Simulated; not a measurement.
**Is Ti (Im-3m) a stable metal?**

Question: is the lattice of Ti (Im-3m) stable, and if so, what are its coupling constant and resistivity?

Program: an electronic-structure code. Level of theory: DFT PBEsol, scalar-relativistic, plane waves, PAW. Results are calculated unless marked as measured.

This is not the structure that Ti takes at ambient pressure and room temperature (hexagonal, No. 194); it is a model or a phase of other conditions.

### 1. Starting point

The structure is cubic, space group Im-3m (No. 229). The conventional cell has a = 3.282 Å, b = 3.282 Å, c = 3.282 Å, α = 90.00°, β = 90.00°, γ = 90.00°. Ti has 8 Ti at 2.84 Å nearest.

### 2. Relaxation

Lattice constant and positions set the bands and the force constants, so the cell is relaxed first.

Input file input.yaml:

```yaml
crystal:
  lattice:
    - [-1.641, 1.641, 1.641]
    - [1.641, -1.641, 1.641]
    - [1.641, 1.641, -1.641]
  atoms:
    - { symbol: Ti, position: [0.0, 0.0, 0.0] }
kpoints:
  mp_grid: { grid: [12, 12, 12] }
hamiltonian:
  xc: pbesol
scf:
  occupations: { method: gaussian, width: 0.1 }
output:
  forces: true
  stress: true
  eigenvalues: true
  write_density: true
  write_potential: true
  elf: true
  volumetric_format: npy
relax:
  adjacent_minimum: "off"
  f_tol: 0.005
  max_steps: 80
  cell: { stress_tol: 0.05 }
```

The run is started by

```console
$ dft run input.yaml --threads 4 --pin off --max-ram 10240MiB --backend cpu --events-out ev --progress --plain --runs-dir out
```

Numbers of over 12 decimals in the logs are rounded to 6 here.

What it wrote:

```text
Engine: dft, aarch64-unknown-linux-gnu
Pseudopotentials: kind: paw
Pseudopotential: Ti, paw, valence charge 12, recommended cutoff 420 eV (normal), Ti.paw
Functional definition: PBEsol
  exchange = pbesol_x
  correlation = pbesol_c
Crystal: 1 atoms, lattice volume = 17.676 Å³
Basis set: ecut = 420 eV, 369 PW (Γ), exchange–correlation on 40×40×40 points (8 copies of the dense FFT grid, shifted against one another)
Bands: 10, of which v1, the nominal top of the filled ones, is band 6 counted from 1 (5 counted from 0)
Symmetry: 48 space group operations
Space group: Im-3m (ITA 229), of the structure as read, at distance tolerance 2.6e-5 Å
k-points: 72 of 1728
Non-local potential: Ti, projectors of the file, l = 0: 3, l = 1: 2, l = 2: 3, l = 3: 1
PAW form: soft (Blöchl's): semilocal exchange-correlation on the pseudo side does not see the compensation charge
PAW frozen core: Ti, regenerated for the run's functional, and the local potential with it (the file was generated under x = pbe(κ = 0.804, μ = 0.219515), c = pbe(β = 0.066725))
PAW one-centre angular grid: Ti, 590 points (default); XC on 64 Gauss nodes
Initial density: superposition of atomic densities (neutral atoms: chi_scale 0, normalization atom), corrected by the library's trained network
Initial wavefunctions: pseudopotential atomic-orbital guess
Functional: x = pbesol(κ = 0.804, μ = 0.123457), c = pbesol(β = 0.046)
SCF iter   1: F=—  HF=-2473.773776 eV  |F-HF|=—  |Δ(HF+E_count)|=         —  Δρ=4.66e-3  dr2=2.05e-3  ethr=1.77e-3  ⟨swp⟩=4.4  Hψ=3816  notcnv=0
preconditioner: auto → none  [metal: Δε(μ)=0.082 eV  Ē_g=4.090 eV  σ=0.100 eV  W_gap=0.43  n_scr=0 (ndim 8)  ℏωp=17.7 eV  f_vac=0.000  D(μ)=2.24/eV (n_scr^D=42)]
SCF iter   2: F=—  HF=-2473.772986 eV  |F-HF|=—  |Δ(HF+E_count)|=   7.90e-4  Δρ=1.37e-3  dr2=2.86e-4  ethr=1.71e-5  ⟨swp⟩=2.9  Hψ=1876  notcnv=0  defer=8
SCF iter   3: F=—  HF=-2473.772948 eV  |F-HF|=—  |Δ(HF+E_count)|=   3.77e-5  Δρ=7.76e-4  dr2=4.52e-5  ethr=2.38e-6  ⟨swp⟩=1.9  Hψ=852  notcnv=0  defer=8
SCF iter   4: F=—  HF=-2473.772948 eV  |F-HF|=—  |Δ(HF+E_count)|=   5.10e-7  Δρ=3.01e-4  dr2=7.03e-6  ethr=3.77e-7  ⟨swp⟩=1.0  Hψ=712  notcnv=0  defer=8
SCF iter   5: F=—  HF=-2473.772948 eV  |F-HF|=—  |Δ(HF+E_count)|=   2.63e-8  Δρ=5.48e-5  dr2=2.66e-7  ethr=5.86e-8  ⟨swp⟩=1.0  Hψ=712  notcnv=0  defer=8
SCF iter   6: F=-2473.772948 eV  HF=-2473.772948 eV  |F-HF|=1.63e-9  |Δ(HF+E_count)|=  8.18e-10  Δρ=5.88e-6  dr2=5.05e-9  ethr=8.33e-10  ⟨swp⟩=6.4  Hψ=3417  notcnv=0
SCF 1 converged in 6 iterations: F = -2473.772948 eV  dr2 = 5.05e-9
  greatest PAW one-centre occupation: 0.999 electrons in one spin orbital (limit 2), on the Ti atom at site 0 (counted from 0), in its partial waves of l = 0
relax step   1: F+E_penalty+E_count = -2473.77294785 eV  Δ(F+E_penalty+E_count) = +0.000e0 eV  max|allowed force component| = 0.000e0 eV/Å  Δτ_max = 0.0000 Å  P = -6.891 GPa  Ω = 17.676 Å³  (6 SCF iters, dr2 threshold 1.00e-7 eV, accepted)
Crystal: 1 atoms, lattice volume = 15.529 Å³
Basis set: ecut = 420 eV, 321 PW (Γ), exchange–correlation on 40×40×40 points (8 copies of the dense FFT grid, shifted against one another)
Initial density: handed on by an earlier stage of this run
Initial wavefunctions: those handed on with the density
iter 1 solved again at ethr=1.68e-5 eV; its pass at ethr=3.10e-3 eV (dr2=2.02e-3 eV) is discarded
SCF iter   1: F=—  HF=-2473.776183 eV  |F-HF|=—  |Δ(HF+E_count)|=         —  Δρ=3.51e-3  dr2=2.04e-3  ethr=1.68e-5  ⟨swp⟩=1.0  Hψ=5111  notcnv=0
preconditioner: auto → none  [metal: Δε(μ)=0.018 eV  Ē_g=4.657 eV  σ=0.100 eV  W_gap=0.10  n_scr=0 (ndim 8)  ℏωp=18.8 eV  f_vac=0.000  D(μ)=1.95/eV (n_scr^D=18)]
SCF iter   2: F=—  HF=-2473.776408 eV  |F-HF|=—  |Δ(HF+E_count)|=   2.25e-4  Δρ=1.77e-3  dr2=2.35e-4  ethr=1.68e-5  ⟨swp⟩=2.1  Hψ=1055  notcnv=0
SCF iter   3: F=—  HF=-2473.776613 eV  |F-HF|=—  |Δ(HF+E_count)|=   2.05e-4  Δρ=5.13e-4  dr2=1.30e-5  ethr=1.96e-6  ⟨swp⟩=2.1  Hψ=1041  notcnv=0
SCF iter   4: F=—  HF=-2473.776741 eV  |F-HF|=—  |Δ(HF+E_count)|=   1.28e-4  Δρ=7.56e-5  dr2=7.46e-7  ethr=1.08e-7  ⟨swp⟩=2.2  Hψ=1156  notcnv=0
SCF iter   5: F=-2473.776742 eV  HF=-2473.776742 eV  |F-HF|=4.55e-12  |Δ(HF+E_count)|=   6.42e-7  Δρ=3.22e-6  dr2=8.50e-10  ethr=8.33e-10  ⟨swp⟩=7.6  Hψ=4386  notcnv=0
SCF 2 converged in 5 iterations: F = -2473.776742 eV  dr2 = 8.50e-10
relax step   2: F+E_penalty+E_count = -2473.77674203 eV  Δ(F+E_penalty+E_count) = -3.794e-3 eV  max|allowed force component| = 0.000e0 eV/Å  Δτ_max = 0.0000 Å  P = +7.856 GPa  Ω = 15.529 Å³  energy of the carried Pulay correction = +1.298e-4 eV  (5 SCF iters, dr2 threshold 1.00e-7 eV, accepted)
Crystal: 1 atoms, lattice volume = 16.603 Å³
iter 1 solved again at ethr=5.16e-6 eV; its pass at ethr=3.10e-3 eV (dr2=6.19e-4 eV) is discarded
SCF iter   1: F=—  HF=-2473.799225 eV  |F-HF|=—  |Δ(HF+E_count)|=         —  Δρ=1.87e-3  dr2=6.48e-4  ethr=5.16e-6  ⟨swp⟩=1.5  Hψ=4916  notcnv=0
preconditioner: auto → none  [metal: Δε(μ)=0.026 eV  Ē_g=4.322 eV  σ=0.100 eV  W_gap=0.14  n_scr=0 (ndim 8)  ℏωp=18.2 eV  f_vac=0.000  D(μ)=1.95/eV (n_scr^D=18)]
SCF iter   2: F=—  HF=-2473.799297 eV  |F-HF|=—  |Δ(HF+E_count)|=   7.16e-5  Δρ=1.04e-3  dr2=9.31e-5  ethr=5.16e-6  ⟨swp⟩=2.2  Hψ=1081  notcnv=0
SCF iter   3: F=—  HF=-2473.799349 eV  |F-HF|=—  |Δ(HF+E_count)|=   5.26e-5  Δρ=2.96e-4  dr2=5.18e-6  ethr=7.76e-7  ⟨swp⟩=2.2  Hψ=1061  notcnv=0
SCF iter   4: F=—  HF=-2473.799391 eV  |F-HF|=—  |Δ(HF+E_count)|=   4.15e-5  Δρ=4.44e-5  dr2=2.75e-7  ethr=4.32e-8  ⟨swp⟩=2.0  Hψ=1037  notcnv=0
SCF iter   5: F=-2473.799391 eV  HF=-2473.799391 eV  |F-HF|=5.96e-11  |Δ(HF+E_count)|=   2.51e-7  Δρ=1.74e-6  dr2=2.75e-10  ethr=8.33e-10  ⟨swp⟩=7.6  Hψ=4321  notcnv=0
SCF 3 converged in 5 iterations: F = -2473.799391 eV  dr2 = 2.75e-10
relax step   3: F+E_penalty+E_count = -2473.79939097 eV  Δ(F+E_penalty+E_count) = -2.265e-2 eV  max|allowed force component| = 0.000e0 eV/Å  Δτ_max = 0.0000 Å  P = -0.665 GPa  Ω = 16.603 Å³  energy of the carried Pulay correction = +6.283e-5 eV  (5 SCF iters, dr2 threshold 1.00e-7 eV, accepted)
[...]
relax step   4: F+E_penalty+E_count = -2473.79959671 eV  Δ(F+E_penalty+E_count) = -2.057e-4 eV  max|allowed force component| = 0.000e0 eV/Å  Δτ_max = 0.0000 Å  P = -0.052 GPa  Ω = 16.514 Å³  energy of the carried Pulay correction = +6.823e-5 eV  (4 SCF iters, dr2 threshold 1.00e-7 eV, accepted)
[...]
relax step   5: F+E_penalty+E_count = -2473.79959839 eV  Δ(F+E_penalty+E_count) = -1.672e-6 eV  max|allowed force component| = 0.000e0 eV/Å  Δτ_max = 0.0000 Å  P = +0.001 GPa  Ω = 16.507 Å³  energy of the carried Pulay correction = +6.868e-5 eV  (2 SCF iters, dr2 threshold 6.79e-9 eV, accepted)
Initial wavefunctions: pseudopotential atomic-orbital guess (no wavefunctions were taken with the density)
iter 1 solved again at ethr=2.90e-8 eV; its pass at ethr=3.10e-3 eV (dr2=3.48e-6 eV) is discarded
SCF iter   1: F=—  HF=-2473.799514 eV  |F-HF|=—  |Δ(HF+E_count)|=         —  Δρ=5.23e-5  dr2=6.84e-8  ethr=2.90e-8  ⟨swp⟩=2.1  Hψ=5417  notcnv=0
SCF iter   2: F=—  HF=-2473.799516 eV  |F-HF|=—  |Δ(HF+E_count)|=   1.98e-6  Δρ=2.45e-5  dr2=1.50e-8  ethr=5.70e-10  ⟨swp⟩=2.0  Hψ=1038  notcnv=0
SCF iter   3: F=—  HF=-2473.799516 eV  |F-HF|=—  |Δ(HF+E_count)|=   7.60e-9  Δρ=8.16e-6  dr2=3.88e-9  ethr=1.25e-10  ⟨swp⟩=1.8  Hψ=842  notcnv=0
SCF iter   4: F=—  HF=-2473.799516 eV  |F-HF|=—  |Δ(HF+E_count)|=  1.59e-10  Δρ=1.44e-6  dr2=9.71e-11  ethr=3.23e-11  ⟨swp⟩=2.1  Hψ=1034  notcnv=0
SCF iter   5: F=-2473.799516 eV  HF=-2473.799516 eV  |F-HF|=4.55e-13  |Δ(HF+E_count)|=  5.78e-11  Δρ=4.32e-8  dr2=3.18e-13  ethr=1.00e-12  ⟨swp⟩=3.2  Hψ=2684  notcnv=0
SCF 6 converged in 5 iterations: F = -2473.799516 eV  dr2 = 3.18e-13
relax step   6: F+E_penalty+E_count = -2473.79951583 eV  Δ(F+E_penalty+E_count) = +8.256e-5 eV  max|allowed force component| = 0.000e0 eV/Å  Δτ_max = 0.0000 Å  P = +0.009 GPa  Ω = 16.507 Å³  stress off target by 8.90e-3 GPa  SCF on the basis re-selected at this cell (its energy is not comparable with the rows above)  (5 SCF iters)
basis re-selected at this cell: Δ(F+E_penalty+E_count) = +8.256e-5 eV, ΔP = +0.008 GPa vs the last step (what re-selecting the basis moved, of the pressure what is left beyond the Pulay correction that the steps carried, after the strain that the cell walked since its last selection, with what the two solves' SCF thresholds leave and, on support functions, any second-order correction that the steps lacked; it is no measure of the basis error at this ecutwfc). This SCF's stress stands 8.90e-3 GPa from its target on what of the cell is left free (relax.cell.stress_tol is 5.00e-2 GPa) and its largest allowed force component is 0.00e0 eV/Å (relax.f_tol is 5.00e-3 eV/Å): [rest of the remark cut]
SCF converged after 5 iterations
Free energy (F): -2473.799516 eV
Harris-Foulkes:  -2473.799516 eV  (|F-HF|=4.55e-13)
Internal energy: -2473.789848 eV  (E = F + TS)
E sigma→0 (E₀):  -2473.794682 eV
Entropy (-TS):   -0.009667 eV (-9.667 meV/atom)
Fermi energy:    13.811163 eV
--- Per-component energies (eV) ---
  E_band       = -146.504467
  E_kinetic    = 273.730614
  E_local      = -785.928699  (includes V_loc(G=0)·N_el)
  E_nonlocal   = 9.837630
  E_hartree    = 324.442022
  E_xc         = -97.000234
  E_vxc        = -121.909906  (∫ρ·V_xc dr)
  E_paw        = -1022.858487  (= ΣΔE_a)
  E_vpaw       = -171.118288  (= ΣTr[D̂ρ^β])
  E_aug_tail   = 0.000118  (compensation charges beyond the density's cutoff)
  E_ewald      = -1176.152198
  E_core_change = 0.139384  (= ΣΔE_core)
  E_smearing   = -0.009667  (= −TS)
  E_closure    = -0.000000  (closes the sum)
  Σ components = -2473.799516   (vs F -2473.799516, Δ=0.00e0)
--- Forces (eV/Å), atoms counted from 1 ---
  atom   1  Ti     0.00000000     0.00000000     0.00000000
  max |Σ_I F_I| component: 2.05e-33 eV/Å
--- Stress (GPa, compression-positive) ---
        0.008898       0.000000       0.000000
        0.000000       0.008898      -0.000000
        0.000000       0.000000       0.008898
  P = ⅓ Tr σ = 0.0089 GPa (0.089 kbar)
--- Band table (eV; the first three rows and the last of 72) ---
  k-point 0: bands = ["-42.3438", "-18.2464", "-18.2464", "-18.2464", "7.7725", "14.8410", "14.8410", "14.8410", "16.7345", "16.7345"]
  k-point 1: bands = ["-42.3328", "-18.3031", "-18.2636", "-18.2468", "8.0205", "14.7246", "14.8048", "15.0269", "16.6025", "16.7417"]
  k-point 2: bands = ["-42.3027", "-18.4560", "-18.3103", "-18.2479", "8.7202", "14.4210", "14.6166", "15.5603", "16.4074", "16.7732"]
  k-point 71: bands = ["-42.0628", "-18.7968", "-18.7968", "-18.7968", "11.5192", "11.5192", "18.0190", "18.0190", "18.0190", "22.5643"]
--- Relaxed structure (5 steps of the walk, 5 accepted, 1 SCFs on fresh bases) ---
  F+E_penalty+E_count = -2473.79951583 eV   max|allowed force component| = 0.000e0 eV/Å   (the final SCF, on the basis selected at the relaxed cell)
  cell:  # Å, volume = 16.5068 Å³
    - [-1.603986, 1.603986, 1.603986]
    - [1.603986, -1.603986, 1.603986]
    - [1.603986, 1.603986, -1.603986]
  atoms:
    - { symbol: Ti, position: [0.0, 0.0, 0.0] }
```

Elapsed: 2 s, on 4 threads of Arm Neoverse V1, shared host; peak memory 0.29 GiB.

Step by step:

| step | energy less that of the first step (eV) | largest force component (eV/Å) | pressure (GPa) | volume (Å³) |
| --- | --- | --- | --- | --- |
| 1 | 0.0000 | 0.0000 | -6.89 | 17.68 |
| 2 | -0.0038 | 0.0000 | 7.86 | 15.53 |
| 3 | -0.0264 | 0.0000 | -0.67 | 16.60 |
| 4 | -0.0266 | 0.0000 | -0.05 | 16.51 |
| 5 | -0.0267 | 0.0000 | 0.00 | 16.51 |
| 6* | -0.0266 | 0.0000 | 0.01 | 16.51 |

Relaxation steps marked * repeat the geometry before them on a plane-wave basis chosen anew for their cell, so energy and pressure can jump there.

| conventional cell, symmetrised | before | after | change |
| --- | --- | --- | --- |
| a (Å) | 3.282 | 3.208 | -2.3 % |
| b (Å) | 3.282 | 3.208 | -2.3 % |
| c (Å) | 3.282 | 3.208 | -2.3 % |
| volume (Å³/atom) | 17.68 | 16.51 | -6.6 % |

The relaxed structure:

```cif
data_structure
_symmetry_space_group_name_H-M 'P 1'
_symmetry_Int_Tables_number 1
_cell_length_a 2.7782
_cell_length_b 2.7782
_cell_length_c 2.7782
_cell_angle_alpha 109.471
_cell_angle_beta 109.471
_cell_angle_gamma 109.471
_cell_volume 16.51
loop_
_atom_site_label
_atom_site_type_symbol
_atom_site_fract_x
_atom_site_fract_y
_atom_site_fract_z
_atom_site_occupancy
Ti1 Ti 0.00000 0.00000 0.00000 1
```

Numbers from this step:

* pressure: 0.008898 GPa
* volume per atom: 16.51 Å³
* metallic on mesh: yes
* gap on the k-mesh: 0 eV

ELF in the ac plane of the conventional cell at fractional y = 0.000, with atoms of Ti within 0.2 Å of it. It is the smooth field of the valence electrons, not physical close to the nuclei.

Values, 13 rows by 14 columns, each cell a mean:
```
0.23 0.39 0.57 0.44 0.21 0.21 0.37 0.45 0.33 0.17 0.25 0.50 0.56 0.36
0.53 0.56 0.54 0.33 0.18 0.25 0.43 0.51 0.39 0.20 0.19 0.40 0.58 0.57
0.50 0.44 0.31 0.20 0.21 0.35 0.50 0.56 0.48 0.29 0.17 0.21 0.36 0.46
0.23 0.21 0.18 0.21 0.31 0.45 0.53 0.56 0.52 0.41 0.27 0.18 0.18 0.21
0.19 0.22 0.28 0.37 0.45 0.51 0.51 0.52 0.51 0.50 0.44 0.34 0.25 0.21
0.37 0.40 0.46 0.52 0.54 0.51 0.48 0.47 0.49 0.53 0.54 0.51 0.44 0.39
0.42 0.45 0.51 0.55 0.56 0.52 0.47 0.46 0.48 0.53 0.56 0.54 0.49 0.44
0.25 0.28 0.34 0.43 0.50 0.51 0.50 0.50 0.50 0.51 0.47 0.40 0.32 0.27
0.16 0.17 0.18 0.25 0.37 0.48 0.53 0.55 0.52 0.45 0.33 0.23 0.17 0.17
0.41 0.35 0.25 0.17 0.22 0.39 0.52 0.56 0.49 0.33 0.21 0.20 0.29 0.38
0.59 0.58 0.47 0.26 0.17 0.28 0.46 0.53 0.42 0.23 0.18 0.33 0.52 0.57
0.33 0.48 0.58 0.41 0.19 0.21 0.38 0.47 0.34 0.18 0.25 0.48 0.56 0.41
0.07 0.30 0.57 0.48 0.22 0.19 0.35 0.44 0.31 0.16 0.28 0.54 0.51 0.22
```
Columns run along a (3.2 Å), rows up along c (3.2 Å), edges of the conventional cell, whose origin can differ from the input's. Atoms in or near the plane, at fractional coordinates: Ti at (0.00, 0.00).

Electrostatic potential energy in the ac plane of the conventional cell at fractional y = 0.000, with atoms of Ti within 0.2 Å of it. With pseudopotentials it is smooth inside the atoms' cores, unlike the true potential.

Values in eV, 13 rows by 14 columns, each cell a mean:
```
-24 -24 -20 -11   3  12  14  15  14   9  -1 -15 -22 -24
-23 -21 -16  -5   6  13  15  16  14  11   3  -9 -18 -22
-14 -11  -4   4  11  14  15  16  15  13   9   2  -7 -12
  1   3   7  11  13  15  16  16  15  14  13  10   5   2
 11  12  13  14  15  15  16  16  16  15  15  14  13  12
 15  15  15  15  16  16  15  15  16  16  16  15  15  15
 15  15  15  16  16  16  15  15  15  16  16  16  15  15
 13  13  14  15  15  15  16  16  16  15  15  14  14  13
  6   7  10  12  14  15  16  16  15  15  14  12   9   7
-10  -7   0   7  12  14  15  16  15  13  11   5  -3  -8
-20 -19 -12  -2   8  13  15  16  15  12   6  -5 -15 -19
-24 -24 -20 -10   3  12  15  15  14  10   0 -13 -22 -24
-24 -24 -22 -13   1  11  14  15  14   9  -3 -16 -23 -24
```
Columns run along a (3.2 Å; values clipped at the 3rd and 97th percentile), rows up along c (3.2 Å), edges of the conventional cell, whose origin can differ from the input's. Atoms in or near the plane, at fractional coordinates: Ti at (0.00, 0.00).

Valence density in the ac plane of the conventional cell at fractional y = 0.000, with atoms of Ti within 0.2 Å of it. It is the smooth field of the valence electrons, not physical close to the nuclei.

Values in e/Å³, 13 rows by 14 columns, each cell a mean:
```
 9  8  5  2  0  0  0  0  0  0  1  2  6  8
 6  5  3  1  0  0  0  0  0  0  0  1  3  5
 2  2  1  0  0  0  0  0  0  0  0  0  1  2
 1  0  0  0  0  0  0  0  0  0  0  0  0  0
 0  0  0  0  0  0  0  0  0  0  0  0  0  0
 0  0  0  0  0  0  0  0  0  0  0  0  0  0
 0  0  0  0  0  0  0  0  0  0  0  0  0  0
 0  0  0  0  0  0  0  0  0  0  0  0  0  0
 0  0  0  0  0  0  0  0  0  0  0  0  0  0
 1  1  1  0  0  0  0  0  0  0  0  0  1  1
 4  4  2  1  0  0  0  0  0  0  0  1  2  4
 9  7  4  1  0  0  0  0  0  0  1  2  5  8
10  9  5  2  1  0  0  0  0  0  1  3  7  9
```
Columns run along a (3.2 Å), rows up along c (3.2 Å), edges of the conventional cell, whose origin can differ from the input's. Atoms in or near the plane, at fractional coordinates: Ti at (0.00, 0.00).

The largest force is now zero by symmetry and the largest stress component 0.0089 GPa, small enough for phonons.

(Continued in part 2 of 2.)

[Logs are printed without paths, hosts, clocks, repeated set-up lines and the standing remarks that a program may print on its own settings, such as how far it seeks lower states.]

[Hosts, paths, dates, database ids (printed as entryN), source tags and the programs' standing remarks are cut or masked in the printed files.]
